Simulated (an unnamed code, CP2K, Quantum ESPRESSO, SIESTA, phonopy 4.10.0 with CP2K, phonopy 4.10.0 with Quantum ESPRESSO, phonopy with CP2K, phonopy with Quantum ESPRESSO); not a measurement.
# ZrSeS (P3m1): modes at Γ in several programs

Is this structure of ZrSeS (P3m1) stable at the zone centre, and do the programs agree?

Main program and level: Quantum ESPRESSO 7.5; DFT LDA, scalar-relativistic, plane waves, JTH PAW pseudopotentials (first level).

## Step 1: The structure

The cell holds 3 atoms: 1 Zr, 1 S and 1 Se. Its edges and angles: a = 3.750 Å, b = 3.750 Å, c = 20.000 Å, α = 90.0°, β = 90.0°, γ = 120.0°. Vacuum lies along c.

## Step 2: A probe with smearing

A cheap run with smearing and empty bands tells whether the crystal has a gap, which sets the smearing width and the k meshes later on.

This step: DFT LDA, scalar-relativistic, plane waves, PAW; PAW set soft_1 (unnamed code).

File input.yaml:

```yaml
crystal:
  lattice:
    - [3.75, 0.0, 0.0]
    - [-1.875, 3.2476, 0.0]
    - [0.0, 0.0, 20.0]
  atoms:
    - { symbol: Zr, position: [0.0, 0.0, 0.5] }
    - { symbol: S, position: [0.333333, 0.666667, 0.575] }
    - { symbol: Se, position: [0.666667, 0.333333, 0.42] }
kpoints:
  mp_grid: { grid: [6, 6, 1] }
hamiltonian:
  xc: lda
  pseudopotentials: { kind: paw, paw: { folder: soft_1 }, xc_functional: pbe }
scf:
  occupations: { method: gaussian, width: 0.1 }
output:
  forces: true
  stress: true
  eigenvalues: true
```

Run with:

```console
> dft run input.yaml --threads 2 --pin off --max-ram 5120MiB --backend cpu --events-out ev --progress --plain --runs-dir out
```

Then come: the level's own cell, Quantum ESPRESSO LDA; displaced cells, Quantum ESPRESSO LDA (own cell); force constants by phonopy, Quantum ESPRESSO LDA (own cell); relaxing the cell, SIESTA LDA DZP; atoms to rest in the given cell, CP2K LDA DZVP-MOLOPT-SR-GTH; forces on displaced atoms, CP2K LDA DZVP-MOLOPT-SR-GTH; force constants by phonopy, CP2K LDA DZVP-MOLOPT-SR-GTH; the two compared: Quantum ESPRESSO LDA JTH PAW 40 (own cell) and CP2K LDA DZVP-MOLOPT-SR-GTH 800; all levels side by side. Settings of the main run: X LDA, P JTH PAW, cutoff 40 Ry, smearing width 0.002 Ry, 9×9×1 k-mesh, own relaxed cell on, 1×1×1 supercell, displacement 0.02 Å, n displaced cells 6.

**Question.** What will these runs give for the highest and lowest optical mode, Quantum ESPRESSO LDA JTH PAW 40 (own cell); and highest optical zone-centre mode (first level)?

With Quantum ESPRESSO LDA the optical modes of ZrSeS at the zone centre run from 119 to 323 cm⁻¹, so it is stable at Γ. In the first level's cell, CP2K LDA DZVP-MOLOPT-SR-GTH 800 misses Quantum ESPRESSO LDA JTH PAW 40 by 0.66 % of its highest frequency (root mean square). Where modes are paired by rank, a crossing of modes can hide larger changes than these shares show.

- highest and lowest optical mode, Quantum ESPRESSO LDA JTH PAW 40 (own cell): 323 and 119 cm⁻¹
- highest and lowest optical mode, CP2K LDA DZVP-MOLOPT-SR-GTH 800: 326 and 120 cm⁻¹
- highest optical zone-centre mode (no LO-TO term) (first level): 323.4 cm⁻¹

No phonons were obtained from SIESTA LDA DZP. No row of the table has an imaginary mode at the zone centre; other wavevectors were not solved. These are harmonic frequencies at zero temperature: anharmonic shifts and linewidths and thermal expansion are left out. The sheet is repeated along c with vacuum between and no cut of the Coulomb interaction. The unnamed code's run uses PAW files made for PBE under another functional. The sheet was typed on a prototype.

Wall times in the study that this comes from, which may hold more runs than are used here (LDA, ZrSeS, 3 atoms), all on 2 threads of Arm Neoverse V2, shared host:

| program | run | k-mesh | cutoff | basis | supercell | wall time |
| --- | --- | --- | --- | --- | --- | --- |
| unnamed code | SCF | 6×6×1 | 420 eV | – | – | 2.4 s |

[Host names and launcher messages were left out of these logs when they were recorded.]

[Logs are printed without paths, hosts, clocks, repeated set-up lines and the standing remarks that a program may print on its own settings, such as how far it seeks lower states.]

[Hosts, paths, dates, database ids (printed as entryN), source tags and the programs' standing remarks are cut or masked in the printed files.]
